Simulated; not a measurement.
# A defect in a wire: SiC wire along [110], 2 atoms a period, H-terminated, C in place of one edge or surface Si, part 2 of 4

Aim: how much does this defect scatter, and at which energies?

DFT PBE, plane waves, PAW; relaxation of a wire's period (the session's first sound run).

So far. Step 2 (Relaxation of atoms and period): The cell's length comes to 3.155 Å with spin left out.

**3. The perfect wire**

This step: DFT PBE, plane waves, PAW; channels and complex bands of a perfect wire.

At the relaxed period the Bloch states of the perfect wire are found at each energy: those that move forward count the open channels, and those that decay describe how a disturbance dies away inside the wire itself. An energy step of 0.035 eV is under the 0.039 eV that the program asks for its thermal average at 300 K.

The input, input.yaml:

```yaml
crystal:
  lattice:
    - [9.39, 0.0, 0.0]
    - [0.0, 9.2, 0.0]
    - [0.0, 0.0, 3.1547204963]
  atoms:
    - { symbol: H, position: [0.362524868, 0.631398121, 0.0] }
    - { symbol: Si, position: [0.456773125, 0.500027171, 0.0] }
    - { symbol: C, position: [0.56670541, 0.500027171, 0.5] }
    - { symbol: H, position: [0.636549719, 0.40378615, 0.5] }
    - { symbol: H, position: [0.636549719, 0.596268192, 0.5] }
    - { symbol: H, position: [0.362524868, 0.368656221, 0.0] }
kpoints:
  mp_grid: { grid: [1, 1, 26] }
scf:
  occupations: { method: fermi_dirac, width: 0.05 }
hamiltonian:
  xc: pbe
output:
  transmission:
    e_range: [-1.26, 1.26]
    de: 0.035
    kmesh: [1, 1]
    reduced_basis: true
    leads: [[0, 0]]
basis:
  ecutwfc: "350 eV"
```

Launch:

```bash
dft run input.yaml --threads 4 --pin off --max-ram 16384MiB --backend cpu --events-out ev --progress --plain --runs-dir out
```

Numbers of over 12 decimals in the logs are rounded to 6 here.

The log of the run:

```text
Warning: basis.ecutwfc = 350 eV is below the records' recommended 420 eV, and the density's cutoff is lower with it unless basis.ecutrho_ratio is high enough to keep the records' density cutoff: compare with a run at a higher cutoff
[...]
Crystal: 6 atoms, lattice volume = 272.530 Å³
Basis set: ecut = 350 eV, 4021 PW (Γ)
Bands: 12, of which v1, the nominal top of the filled ones, is band 6 counted from 1 (5 counted from 0)
Symmetry: 4 space group operations
[...]
k-points: 14 of 26
[...]
SCF iter   1: F=—  HF=-950.860571 eV  |F-HF|=—  |Δ(HF+E_count)|=         —  Δρ=1.61e-3  dr2=7.17e-3  ethr=1.77e-3  ⟨swp⟩=6.6  Hψ=1384  notcnv=0
[...]
SCF iter   7: F=-950.871445 eV  HF=-950.871445 eV  |F-HF|=6.17e-10  |Δ(HF+E_count)|=   2.06e-8  Δρ=1.91e-6  dr2=1.27e-8  ethr=8.33e-10  ⟨swp⟩=8.5  Hψ=814  notcnv=0
SCF 1 converged in 7 iterations: F = -950.871445 eV  dr2 = 1.27e-8
[...]
transmission: 4 of 24 steps passed
transmission: 8 of 24 steps passed
[...]
transmission: 24 of 24 steps passed
Second SCF, for the conductance: iteration 1, dr2 1.948e-8 eV
Second SCF, for the conductance: iteration 2, dr2 4.057e-9 eV
Second SCF, for the conductance: iteration 3, dr2 6.244e-10 eV
transmission: 4 of 24 steps passed
transmission: 8 of 24 steps passed
[...]
transmission: 24 of 24 steps passed
SCF converged after 7 iterations
Free energy (F): -950.871445 eV
[...]
Internal energy: -950.871445 eV  (E = F + TS)
E sigma→0 (E₀):  -950.871445 eV
Fermi energy:    -2.425704 eV
[...]
--- Band table (eV; the first three rows and the last of 14) ---
  k-point 0: bands = [... 2 lower, -9.4163, -6.4915, -6.1689, -4.9498, 0.1234, 0.8265, 1.2789, 1.5741, ... 2 higher]
  k-point 1: bands = [... 2 lower, -9.4054, -6.4872, -6.1743, -5.0384, 0.1572, 0.8669, 1.3091, 1.5952, ... 2 higher]
  k-point 2: bands = [... 2 lower, -9.3727, -6.4747, -6.1925, -5.2781, 0.2444, 0.9698, 1.3980, 1.6583, ... 2 higher]
  k-point 13: bands = [... 2 lower, -8.4568, -7.7588, -6.8855, -6.3373, 1.1295, 2.1719, 2.7577, 2.8590, ... 2 higher]
--- Transmission ---
  basis      : 625 plane waves across, 4 finite elements along
  points     : 1, standing for a mesh of 1 x 1
  filling    : by a second SCF (3 iterations) under fermi_dirac of width 0.025852 eV on a mesh of 1 x 1 x 43, whose Fermi level is -2.419642 eV
  energies   : 73 from -1.260000 to 1.260000 eV about the Fermi level, 0.035000 eV apart; the leads are filled to 0.000000 eV, and channels, transmission and decay are at 0.000000 eV
  crystal 0  : H4Si1C1, at the sites [0, 0], period 3.1547 Å: whole cells are its period
    offset         : up to 0.0000 Å between an atom of the period and one for which it stands
    channels       : 0.000000e0 a spin
    conductance    : none, crystal 0 has no channel at the energies, or these end too early or step too widely for 300 K: set another output.transmission.e_range or a lower de, or, where they end at an eighth of basis.ecutwfc, a higher one
    slowest decay  : 0.2824 /Å at (0.0000, 0.0000)
```

It took 47 s on 4 threads of Arm Neoverse V1, shared host; peak memory 0.61 GiB.

Reading the cycles: dr2 is the Hartree energy of the density residual (eV), the measure of convergence; HF is the Harris–Foulkes estimate of the energy, which meets the free energy F at convergence.

This step gave:

```
channels at the energy nearest the Fermi level, one spin        : 0
slowest decay in the lead at the energy nearest the Fermi level : 0.2824 Å⁻¹
band gap                                                        : 5.073 eV
```

The open channels of the lead, one spin stays at 0 for energy from -1.26 to 1.26 eV.

The slowest values at each energy, most degenerate partners merged, listed up to 1.5 1/Å. Im kz of the slowest decaying states against energy, zero at the Fermi level:

| energy (eV) | decay 1 (Å⁻¹) | decay 2 (Å⁻¹) | decay 3 (Å⁻¹) | decay 4 (Å⁻¹) |
| --- | --- | --- | --- | --- |
| -1.26 | 0.242 | 0.647 | 0.705 | 1.06 |
| -1.16 | 0.248 | 0.647 | 0.706 | 1.04 |
| -1.05 | 0.254 | 0.647 | 0.707 | 1.03 |
| -0.94 | 0.259 | 0.646 | 0.707 | 1.02 |
| -0.84 | 0.263 | 0.644 | 0.706 | 1.00 |
| -0.77 | 0.266 | 0.643 | 0.706 | 0.993 |
| -0.67 | 0.269 | 0.641 | 0.705 | 0.978 |
| -0.56 | 0.272 | 0.639 | 0.704 | 0.963 |
| -0.46 | 0.275 | 0.637 | 0.703 | 0.948 |
| -0.35 | 0.277 | 0.634 | 0.701 | 0.933 |
| -0.24 | 0.279 | 0.631 | 0.700 | 0.918 |
| -0.14 | 0.281 | 0.627 | 0.698 | 0.902 |
| -0.04 | 0.282 | 0.624 | 0.695 | 0.886 |
| 0.00 | 0.282 | 0.623 | 0.694 | 0.880 |
| 0.04 | 0.283 | 0.621 | 0.694 | 0.875 |
| 0.14 | 0.283 | 0.617 | 0.691 | 0.858 |
| 0.24 | 0.284 | 0.613 | 0.688 | 0.841 |
| 0.35 | 0.283 | 0.608 | 0.684 | 0.824 |
| 0.46 | 0.283 | 0.603 | 0.681 | 0.806 |
| 0.56 | 0.282 | 0.598 | 0.677 | 0.788 |
| 0.67 | 0.281 | 0.592 | 0.673 | 0.770 |
| 0.77 | 0.279 | 0.586 | 0.669 | 0.751 |
| 0.84 | 0.278 | 0.582 | 0.666 | 0.738 |
| 0.94 | 0.276 | 0.576 | 0.662 | 0.718 |
| 1.05 | 0.273 | 0.569 | 0.657 | 0.697 |
| 1.16 | 0.27 | 0.562 | 0.652 | 0.676 |
| 1.26 | 0.266 | 0.555 | 0.647 | 0.654 |

By hand: a barrier of this wire, of length L, would pass T ∝ exp(−2κL) at this energy; with κ = 0.282 Å⁻¹ one decade takes ln 10 / (2κ) = 4.08 Å.

At the computed energy nearest the Fermi level there are 0 channels a spin; the gap is 5.07 eV.

(Part 2 of 4 ends here.)

[Logs are printed without paths, hosts, clocks, repeated set-up lines and the standing remarks that a program may print on its own settings, such as how far it seeks lower states.]

[Hosts, paths, dates, database ids (printed as entryN), source tags and the programs' standing remarks are cut or masked in the printed files.]
